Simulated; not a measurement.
# 3-layer puckered GeS (AB) in a perpendicular field, part 2 of 3

Aim: how the 3-layer puckered GeS (AB) screens a field along its normal, and what the field does to its bands. A positive field points along +c.

Plane-wave DFT, PBE-D3(BJ), built-in PAW.

So far. Step 2 (Relaxing the slab): The lattice constant a goes from 4.470 to 4.289 Å.

### 3. Atoms held, field 0, start network

A sawtooth potential applies the field, turning back in the middle of the vacuum. With the dipole correction the typed value is the field outside the slab. The induced dipole is small, so the SCF threshold is tight.

The cell differs from the one that the last finished run ended in (c 57.620 → 31.349 Å).

Contents of input.yaml:

```yaml
crystal:
  lattice:
    - [4.2888593856, 0.0, 0.0]
    - [0.0, 3.7023237468, 0.0]
    - [0.0, 0.0, 31.349172539]
  atoms:
    - { symbol: Ge, position: [0.0556870741, 0.0, 0.2870889172] }
    - { symbol: S, position: [0.4362993801, 0.5, 0.2942799374] }
    - { symbol: S, position: [0.9391805381, 0.0, 0.362415036] }
    - { symbol: Ge, position: [0.5599357813, 0.5, 0.3700373481] }
    - { symbol: Ge, position: [0.0663055209, 0.5, 0.4577850382] }
    - { symbol: S, position: [0.4425917055, 0.0, 0.4661761697] }
    - { symbol: S, position: [0.9425917055, 0.5, 0.5338238303] }
    - { symbol: Ge, position: [0.5663055209, 0.0, 0.5422149618] }
    - { symbol: Ge, position: [0.0599357813, 0.0, 0.6299626519] }
    - { symbol: S, position: [0.4391805381, 0.5, 0.637584964] }
    - { symbol: S, position: [0.9362993801, 0.0, 0.7057200626] }
    - { symbol: Ge, position: [0.5556870741, 0.5, 0.7129110828] }
kpoints:
  mp_grid: { grid: [10, 12, 1] }
  band_path:
    path:
      - [0, 0, 0]
      - [0.5, 0, 0]
      - [0.5, 0.5, 0]
      - [0, 0, 0]
      - [0, 0.5, 0]
      - [0.5, 0.5, 0]
    npoints: 16
hamiltonian:
  xc: pbe
  dispersion: d3bj
scf:
  occupations: { method: fermi_dirac, width: 0.02585 }
  convergence: { dr2_threshold: 1.0e-10 }
efield:
  axis: 3
  dipole_correction: true
  ramp_position: 0.97
  ramp_width: 0.06
  amplitude: 0
output:
  dos: { projected: true, e_range: [-6, 5] }
  write_potential: true
  write_density: true
  volumetric_format: npy
  elf: true
```

Launch:

```
> dft run input.yaml --threads 4 --pin off --max-ram 8192MiB --backend cpu --events-out ev --progress --plain --runs-dir out
```

Numbers of over 12 decimals in the logs are rounded to 6 here.

The log of the run:

```text
[...]
Crystal: 12 atoms, lattice volume = 497.786 Å³
Basis set: ecut = 420 eV, 9779 PW (Γ)
Bands: 72, of which v1, the nominal top of the filled ones, is band 60 counted from 1 (59 counted from 0)
Symmetry: 2 space group operations
k-points: 42 of 120 (time reversal used)
[...]
SCF iter   1: F=—  HF=-31188.754162 eV  |F-HF|=—  |Δ(HF+E_count)|=         —  Δρ=1.39e-3  dr2=3.84e-2  ethr=1.77e-3  p=0.000 e·Å  D=8.54e-14 V/Å  ΔV_dip=-0.00 eV  dr2_dipole=1.35e-12  V_vac-E_F(+/−)=4.24/4.24 eV  ⟨swp⟩=6.9  Hψ=11802  notcnv=0  defer=18
efield: sawtooth ramp at fractional position 0.9700 (set: `efield.ramp_position`, or a place that a band, a saddle search or an elastic batch's reference lends), width 0.0600; the density the first Hamiltonian is built on has a dipole p = 0.000 e·Å; the dipole correction subtracts the counter field D = 8.54e-14 V/Å, which shifts the + side's vacuum level by -0.00 eV against the − side's; the planar-averaged density in the ramp window peaks in size at 1.7e-5 e/Å³
[...]
SCF iter   2: F=—  HF=-31188.754414 eV  |F-HF|=—  |Δ(HF+E_count)|=   2.53e-4  Δρ=9.68e-4  dr2=5.12e-2  ethr=3.20e-5  p=0.000 e·Å  D=5.93e-8 V/Å  ΔV_dip=-0.00 eV  dr2_dipole=1.22e-9  V_vac-E_F(+/−)=4.40/4.40 eV  ⟨swp⟩=3.1  Hψ=4786  notcnv=0  defer=236
[...]
SCF iter  13: F=-31188.750015 eV  HF=-31188.750015 eV  |F-HF|=1.06e-10  |Δ(HF+E_count)|=  5.82e-11  Δρ=7.90e-8  dr2=5.57e-11  ethr=1.00e-12  p=-0.000 e·Å  D=-5.09e-7 V/Å  ΔV_dip=0.00 eV  dr2_dipole=1.53e-14  V_vac-E_F(+/−)=4.23/4.23 eV  ⟨swp⟩=9.3  Hψ=8325  notcnv=0
[...]
SCF 1 converged in 13 iterations: F = -31188.750015 eV  dr2 = 5.57e-11
[...]
NSCF: frozen V_eff on 81 k-points
efield: sawtooth ramp at fractional position 0.9700 (kept from the solve that this one continues, or follows in the run), width 0.0600; the density the first Hamiltonian is built on has a dipole p = -0.000 e·Å; the dipole correction subtracts the counter field D = -5.09e-7 V/Å, which shifts the + side's vacuum level by +0.00 eV against the − side's; the planar-averaged density in the ramp window peaks in size at 1.6e-5 e/Å³
WARN: The output density's exchange-correlation potential varies sharply where the density is thin. Do not read a vacuum level from v_tot or v_xc, or from such a field of the output density. On a cell that repeats whose density bears no net charge and no dipole along the vacuum's axis use v_es (v_loc + v_h of the components); under efield.dipole_correction with no amplitude use v_es + v_field, which holds any externa [...]
SCF converged after 13 iterations
Free energy (F): -31188.750015 eV
[...]
Internal energy: -31188.750015 eV  (E = F + TS)
E sigma→0 (E₀):  -31188.750015 eV
Fermi energy:    1.879099 eV
Dipole field:    D = -0.000000 V/Å  (p = -0.000001 e·Å, saw-weighted, corrected)
Work function:   Φ+ = 4.2308 eV   Φ− = 4.2308 eV
Levels:          The Fermi level and band energies are counted from a zero that moves with the ramp; work functions are not
[...]
--- Band table (eV; the first three rows and the last of 42) ---
  k-point 0: bands = [... 56 lower, -0.1998, 0.7158, 1.0064, 1.2342, 2.5221, 3.3710, 3.8907, 3.9505, ... 8 higher]
  k-point 1: bands = [... 56 lower, -0.0669, 0.7208, 0.9916, 1.1881, 2.5690, 3.4061, 4.0861, 4.2100, ... 8 higher]
  k-point 2: bands = [... 56 lower, 0.1136, 0.7022, 0.8994, 0.9944, 2.7181, 3.4688, 3.9980, 4.0170, ... 8 higher]
  k-point 41: bands = [... 56 lower, -0.2753, -0.2753, -0.1757, -0.1757, 4.3737, 4.3737, 4.4362, 4.4362, ... 8 higher]
```

Wall time 2.4 min (4 threads of Intel Xeon at 2.50GHz (Skylake/Cascade Lake), shared host); peak memory 2.5 GiB.

Numbers from this step:

| Item | Value |
| --- | --- |
| gap on the k-mesh | 1.288 eV |
| dipole along the normal | -1.11e-6 e·Å |
| gap along the path | 1.288 eV |
| smallest direct gap along the path | 1.288 eV |
| ionisation energy, upper face | 4.876 eV |
| electron affinity, upper face | 3.588 eV |
| gap, the smaller of path and mesh | 1.288 eV |

Running mean over a fixed 2.8 Å (it still follows the layers) of the planar mean; the ramp of the sawtooth is left out. Electron's electrostatic potential energy less the Fermi level against z:

```csv
z (Å),electron's electrostatic potential energy less the Fermi level (eV)
4,4.23
5,4.23
6,4.19
7,3.42
8,-1.00
9,-3.51
10,-5.32
11,-4.48
12,-3.36
13,-2.29
14,-3.37
15,-4.50
16,-5.20
17,-3.60
18,-2.47
19,-2.89
20,-3.85
21,-5.53
22,-3.94
23,-2.44
24,2.26
25,4.11
26,4.22
27,4.23
28,4.23
```

The density of states has structure finer than the step of the table below, so its rows give means over 0.2 eV, whole bins alone (the curve runs from -6 to 2.08 eV). Peaks (eV: height): -4.40: 12.0, -4.13: 10.5, -3.16: 10.8, -2.83: 12.5, -1.56: 14.0, -1.34: 10.1, 1.55: 11.1.

Table of density of states by energy, zero at the Fermi level of the run, which the smearing sets inside the gap; means over each step:

energy (eV), density of states (states/eV a cell) and a bar:
```
     -5.8        0.6 ##
     -5.6        2.2 ######
     -5.4        4.9 ##############
     -5.2        6.0 #################
     -5.0        6.0 #################
     -4.8        6.1 #################
     -4.6        7.2 ####################
     -4.4        9.6 ###########################
     -4.2        9.3 ##########################
     -4.0        8.8 #########################
     -3.8        7.3 #####################
     -3.6        7.3 #####################
     -3.4        7.9 #######################
     -3.2        9.9 ############################
     -3.0        8.8 #########################
     -2.8       10.5 ##############################
     -2.6        7.8 ######################
     -2.4        4.9 ##############
     -2.2        3.6 ##########
     -2.0        7.8 ######################
     -1.8        9.8 ############################
     -1.6       10.5 ##############################
     -1.4        9.0 ##########################
     -1.2        7.0 ####################
     -1.0        5.6 ################
     -0.8        2.0 ######
     -0.6        0.1 
     -0.4        0.0 
     -0.2        0.0 
      0.0        0.0 
      0.2        0.0 
      0.4        0.0 
      0.6        0.1 
      0.8        0.8 ##
      1.0        3.1 #########
      1.2        5.2 ###############
      1.4        6.3 ##################
      1.6        7.5 #####################
      1.8        7.1 ####################
```

Projected DOS per atom over height of the atomic layer and energy from the Fermi level. Layers: GeS GeS GeS GeS GeS GeS from below.

Values in states/eV, 22 rows by 6 columns, each cell a mean:
```
0.650 0.639 0.490 0.490 0.639 0.650
0.518 0.585 0.588 0.588 0.585 0.518
0.331 0.397 0.458 0.458 0.397 0.331
0.074 0.075 0.081 0.081 0.075 0.074
0.000 0.000 0.000 0.000 0.000 0.000
0.000 0.000 0.000 0.000 0.000 0.000
0.000 0.000 0.000 0.000 0.000 0.000
0.055 0.058 0.072 0.072 0.058 0.055
0.499 0.464 0.438 0.438 0.464 0.499
0.765 0.739 0.694 0.694 0.739 0.765
0.873 0.756 0.862 0.862 0.756 0.873
0.438 0.440 0.409 0.409 0.440 0.438
0.528 0.489 0.538 0.538 0.489 0.528
0.837 0.750 0.798 0.798 0.750 0.837
0.753 0.764 0.776 0.776 0.764 0.753
0.636 0.608 0.574 0.574 0.608 0.636
0.711 0.671 0.700 0.700 0.671 0.711
0.789 0.813 0.679 0.679 0.813 0.789
0.516 0.581 0.551 0.551 0.581 0.516
0.430 0.497 0.549 0.549 0.497 0.430
0.270 0.362 0.396 0.396 0.362 0.270
0.063 0.067 0.069 0.069 0.067 0.063
```
Columns: height of the atomic layer (Å) from 9.11 to 22.2 (not evenly spaced); rows upwards: energy from the Fermi level (eV) from -5.96 to 2.05.

Electronic bands along the path, in eV, zero at the Fermi level of the run, which the smearing sets inside the gap:

| point | band 57 | band 58 | band 59 | band 60 | band 61 | band 62 | band 63 | band 64 |
| --- | --- | --- | --- | --- | --- | --- | --- | --- |
| Γ | -2.08 | -1.16 | -0.87 | -0.64 | 0.64 | 1.49 | 2.01 | 2.07 |
| halfway | -1.33 | -1.31 | -1.08 | -1.00 | 1.17 | 1.22 | 1.61 | 1.87 |
| X | -1.12 | -1.12 | -0.99 | -0.99 | 1.23 | 1.23 | 1.47 | 1.47 |
| halfway | -1.81 | -1.81 | -1.41 | -1.41 | 1.88 | 1.88 | 2.63 | 2.63 |
| S | -2.15 | -2.15 | -2.05 | -2.05 | 2.49 | 2.49 | 2.56 | 2.56 |
| halfway | -1.75 | -1.43 | -1.17 | -1.09 | 1.19 | 1.59 | 1.78 | 2.02 |
| Γ | -2.08 | -1.16 | -0.87 | -0.64 | 0.64 | 1.49 | 2.01 | 2.07 |
| halfway | -1.59 | -1.26 | -1.25 | -1.20 | 1.08 | 1.32 | 1.53 | 1.53 |
| Y | -1.72 | -1.72 | -1.56 | -1.56 | 1.09 | 1.09 | 1.17 | 1.17 |
| halfway | -2.01 | -2.01 | -1.75 | -1.75 | 1.60 | 1.60 | 2.16 | 2.16 |
| S | -2.15 | -2.15 | -2.05 | -2.05 | 2.49 | 2.49 | 2.56 | 2.56 |

ELF in the ca plane at fractional y = 0.000, with atoms of Ge and S within 0.2 Å of it. It is the smooth field of the valence electrons, not physical close to the nuclei.

Values, 6 rows by 16 columns, each cell a mean:
```
0.00 0.00 0.00 0.00 0.01 0.23 0.81 0.64 0.36 0.71 0.35 0.70 0.05 0.06 0.04 0.12
0.00 0.00 0.00 0.00 0.00 0.03 0.24 0.42 0.23 0.43 0.72 0.37 0.19 0.63 0.39 0.23
0.00 0.00 0.00 0.00 0.00 0.00 0.01 0.03 0.04 0.08 0.22 0.07 0.55 0.74 0.76 0.22
0.00 0.00 0.00 0.00 0.00 0.00 0.03 0.12 0.13 0.05 0.06 0.03 0.55 0.43 0.71 0.40
0.00 0.00 0.00 0.00 0.00 0.06 0.37 0.38 0.23 0.30 0.62 0.30 0.23 0.70 0.55 0.17
0.00 0.00 0.00 0.00 0.01 0.26 0.79 0.36 0.14 0.67 0.71 0.72 0.06 0.19 0.11 0.04
```
Columns run along c (16.0 Å, from fractional 0.04 to 0.55 of the cell), rows up along a (4.3 Å). Atoms in or near the plane, at fractional coordinates: Ge at (0.29, 0.06), S at (0.36, 0.94), S at (0.47, 0.44), Ge at (0.54, 0.57).

Valence density in the ca plane at fractional y = 0.000, with atoms of Ge and S within 0.2 Å of it. It is the smooth field of the valence electrons, not physical close to the nuclei.

Ten steps, logarithmic in the rise over the least value, from '0' (0 e/Å³) to '9' (36 e/Å³), each cell a mean:
```
00000000000000000001245311221221000000000000
00000000000000000000111111222221000000000000
00000000000000000000000000122210000000000012
00000000000000000000000000011100000112211126
00000000000000000000000000000000000123221148
00000000000000000000000000000000001221232126
00000000000000000000000000000000001222222112
00000000000000000000011100000000000122221000
00000000000000000000134210011100000011110000
00000000000000000001379621122221000000000000
00000000000000000001489621232221000000000000
```
Columns run along c (16.0 Å, from fractional 0.04 to 0.55 of the cell), rows up along a (4.3 Å). Atoms in or near the plane, at fractional coordinates: Ge at (0.29, 0.06), S at (0.36, 0.94), S at (0.47, 0.44), Ge at (0.54, 0.57).

Electrostatic potential energy in the ca plane at fractional y = 0.000, with atoms of Ge and S within 0.2 Å of it. With pseudopotentials it is smooth inside the atoms' cores, unlike the true potential.

Values in eV, 6 rows by 16 columns, each cell a mean:
```
  6   6   6   6   6   6   5 -10 -17 -10 -32  -7   5   5   5   3
  6   6   6   6   6   6   6   4   3   2 -10   3   6   2   3 -13
  6   6   6   6   6   6   6   6   5   5   4   5   3 -25 -12 -25
  6   6   6   6   6   6   6   3   3   5   5   5   1 -31 -17 -10
  6   6   6   6   6   6   4 -11 -16   2   2   5   4  -8   0   4
  6   6   6   6   6   6   4 -24 -32  -8 -27  -2   5   4   5   5
```
Columns run along c (16.0 Å, from fractional 0.04 to 0.55 of the cell; values clipped at the 3rd and 97th percentile), rows up along a (4.3 Å). Atoms in or near the plane, at fractional coordinates: Ge at (0.29, 0.06), S at (0.36, 0.94), S at (0.47, 0.44), Ge at (0.54, 0.57).

The gap is 1.29 eV, with the valence edge 4.88 eV and the conduction edge 3.59 eV under the upper vacuum level.

### 4. Atoms held, field 0.05 V/Å

Edit input.yaml of step 3 so:

```diff
@@ -40,5 +40,4 @@
   ramp_width: 0.06
-  amplitude: 0
+  amplitude: 0.05
 output:
-  dos: { projected: true, e_range: [-6, 5] }
   write_potential: true
@@ -46,2 +45 @@
   volumetric_format: npy
-  elf: true
```

The log of the run:

```text
[...]
Crystal: 12 atoms, lattice volume = 497.786 Å³
Basis set: ecut = 420 eV, 9779 PW (Γ)
Bands: 72, of which v1, the nominal top of the filled ones, is band 60 counted from 1 (59 counted from 0)
Symmetry: 2 space group operations
k-points: 42 of 120 (time reversal used)
[...]
k-point 0: bands = [... 56 lower, -0.1989, 0.7146, 1.0057, 1.2358, 2.5212, 3.3708, 3.8901, 3.9461, ... 8 higher]
  k-point 1: bands = [... 56 lower, -0.0658, 0.7196, 0.9909, 1.1898, 2.5680, 3.4059, 4.0859, 4.2066, ... 8 higher]
  k-point 2: bands = [... 56 lower, 0.1149, 0.7005, 0.8976, 0.9977, 2.7172, 3.4686, 3.9921, 4.0213, ... 8 higher]
  k-point 41: bands = [... 56 lower, -0.2752, -0.2752, -0.1749, -0.1681, 4.3696, 4.3772, 4.4218, 4.4479, ... 8 higher]
[key lines of the parts left out:]
SCF converged after 16 iterations
Free energy (F): -31188.751623 eV
Fermi energy:    1.879554 eV
Dipole field:    D = 0.023389 V/Å  (p = 0.064343 e·Å, saw-weighted, corrected)
```

Run time: 2.7 min. Hardware: 4 threads; peak memory 2 GiB; 9.8 min of CPU time.

The dipole is 0.0643 e·Å, and the gap 1.285 eV.

### 5. Single point, field -0.05 V/Å

Edit input.yaml of step 4 so:

```diff
@@ -40,3 +40,3 @@
   ramp_width: 0.06
-  amplitude: 0.05
+  amplitude: -0.05
 output:
```

The log of the run:

```text
[...]
Crystal: 12 atoms, lattice volume = 497.786 Å³
Basis set: ecut = 420 eV, 9779 PW (Γ)
Bands: 72, of which v1, the nominal top of the filled ones, is band 60 counted from 1 (59 counted from 0)
Symmetry: 2 space group operations
k-points: 42 of 120 (time reversal used)
[...]
k-point 0: bands = [... 56 lower, -0.1989, 0.7146, 1.0057, 1.2358, 2.5212, 3.3708, 3.8901, 3.9461, ... 8 higher]
  k-point 1: bands = [... 56 lower, -0.0658, 0.7196, 0.9909, 1.1898, 2.5680, 3.4059, 4.0859, 4.2066, ... 8 higher]
  k-point 2: bands = [... 56 lower, 0.1149, 0.7005, 0.8976, 0.9977, 2.7172, 3.4686, 3.9921, 4.0213, ... 8 higher]
  k-point 41: bands = [... 56 lower, -0.2752, -0.2752, -0.1749, -0.1681, 4.3696, 4.3772, 4.4218, 4.4479, ... 8 higher]
[key lines of the parts left out:]
SCF converged after 16 iterations
Free energy (F): -31188.751624 eV
Fermi energy:    1.879554 eV
Dipole field:    D = -0.023391 V/Å  (p = -0.064347 e·Å, saw-weighted, corrected)
```

Run time: 2.6 min. Hardware: 4 threads; peak memory 2 GiB; 9.7 min of CPU time.

The dipole is -0.0643 e·Å, and the gap 1.285 eV.

### 6. Single point, field 0.1 V/Å

Edit input.yaml of step 5 so:

```diff
@@ -38,5 +38,5 @@
   dipole_correction: true
-  ramp_position: 0.97
-  ramp_width: 0.06
-  amplitude: -0.05
+  ramp_position: 0.9649
+  ramp_width: 0.0702
+  amplitude: 0.1
 output:
```

The log of the run:

```text
[...]
Crystal: 12 atoms, lattice volume = 497.786 Å³
Basis set: ecut = 420 eV, 9779 PW (Γ)
Bands: 72, of which v1, the nominal top of the filled ones, is band 60 counted from 1 (59 counted from 0)
Symmetry: 2 space group operations
k-points: 42 of 120 (time reversal used)
[...]
k-point 0: bands = [... 56 lower, -0.1962, 0.7113, 1.0037, 1.2403, 2.5183, 3.3702, 3.8879, 3.9352, ... 8 higher]
  k-point 1: bands = [... 56 lower, -0.0624, 0.7159, 0.9887, 1.1948, 2.5652, 3.4053, 4.0855, 4.1969, ... 8 higher]
  k-point 2: bands = [... 56 lower, 0.1188, 0.6955, 0.8929, 1.0067, 2.7145, 3.4678, 3.9804, 4.0285, ... 8 higher]
  k-point 41: bands = [... 56 lower, -0.2760, -0.2747, -0.1653, -0.1544, 4.3648, 4.3802, 4.4056, 4.4552, ... 8 higher]
[key lines of the parts left out:]
SCF converged after 17 iterations
Free energy (F): -31188.756449 eV
Fermi energy:    1.880891 eV
Dipole field:    D = 0.046774 V/Å  (p = 0.128672 e·Å, saw-weighted, corrected)
```

It took 2.6 min on 4 threads; peak memory 2 GiB; 9.8 min of CPU time.

The dipole is 0.129 e·Å, and the gap 1.278 eV.

### 7. Atoms held, field -0.1 V/Å

Edit input.yaml of step 6 so:

```diff
@@ -40,3 +40,3 @@
   ramp_width: 0.0702
-  amplitude: 0.1
+  amplitude: -0.1
 output:
```

The log of the run:

```text
[...]
Crystal: 12 atoms, lattice volume = 497.786 Å³
Basis set: ecut = 420 eV, 9779 PW (Γ)
Bands: 72, of which v1, the nominal top of the filled ones, is band 60 counted from 1 (59 counted from 0)
Symmetry: 2 space group operations
k-points: 42 of 120 (time reversal used)
[...]
k-point 0: bands = [... 56 lower, -0.1962, 0.7113, 1.0037, 1.2403, 2.5183, 3.3702, 3.8879, 3.9352, ... 8 higher]
  k-point 1: bands = [... 56 lower, -0.0624, 0.7159, 0.9887, 1.1948, 2.5652, 3.4053, 4.0855, 4.1969, ... 8 higher]
  k-point 2: bands = [... 56 lower, 0.1188, 0.6955, 0.8929, 1.0067, 2.7145, 3.4678, 3.9804, 4.0285, ... 8 higher]
  k-point 41: bands = [... 56 lower, -0.2760, -0.2746, -0.1654, -0.1544, 4.3647, 4.3802, 4.4056, 4.4552, ... 8 higher]
[key lines of the parts left out:]
SCF converged after 17 iterations
Free energy (F): -31188.756449 eV
Fermi energy:    1.880891 eV
Dipole field:    D = -0.046774 V/Å  (p = -0.128673 e·Å, saw-weighted, corrected)
```

Elapsed: 2.6 min, on 4 threads; peak memory 2 GiB.

The dipole is -0.129 e·Å, and the gap 1.278 eV.

### 8. Single point, field 0.2 V/Å

Edit input.yaml of step 7 so:

```diff
@@ -40,3 +40,3 @@
   ramp_width: 0.0702
-  amplitude: -0.1
+  amplitude: 0.2
 output:
```

The log of the run:

```text
[...]
Crystal: 12 atoms, lattice volume = 497.786 Å³
Basis set: ecut = 420 eV, 9779 PW (Γ)
Bands: 72, of which v1, the nominal top of the filled ones, is band 60 counted from 1 (59 counted from 0)
Symmetry: 2 space group operations
k-points: 42 of 120 (time reversal used)
[...]
k-point 0: bands = [... 56 lower, -0.1857, 0.6980, 0.9966, 1.2570, 2.5069, 3.3676, 3.8715, 3.9121, ... 8 higher]
  k-point 1: bands = [... 56 lower, -0.0494, 0.7016, 0.9812, 1.2133, 2.5540, 3.4028, 4.0832, 4.1656, ... 8 higher]
  k-point 2: bands = [... 56 lower, 0.1335, 0.6761, 0.8803, 1.0359, 2.7036, 3.4648, 3.9511, 4.0402, ... 8 higher]
  k-point 41: bands = [... 56 lower, -0.2798, -0.2733, -0.1300, -0.1180, 4.3499, 4.3735, 4.3840, 4.4512, ... 8 higher]
[key lines of the parts left out:]
SCF converged after 16 iterations
Free energy (F): -31188.775751 eV
Fermi energy:    1.885827 eV
Dipole field:    D = 0.093560 V/Å  (p = 0.257379 e·Å, saw-weighted, corrected)
```

Run time: 2.6 min. Hardware: 4 threads; peak memory 2 GiB; 9.8 min of CPU time.

The dipole is 0.257 e·Å, and the gap 1.250 eV.

[end of part 2 of 3]

[Logs are printed without paths, hosts, clocks, repeated set-up lines and the standing remarks that a program may print on its own settings, such as how far it seeks lower states.]

[Hosts, paths, dates, database ids (printed as entryN), source tags and the programs' standing remarks are cut or masked in the printed files.]

[Maps of the electrostatic potential energy from the program leave out the sawtooth potential of an applied field or a dipole correction, so their vacuum need not be flat; planar profiles and work functions include it.]
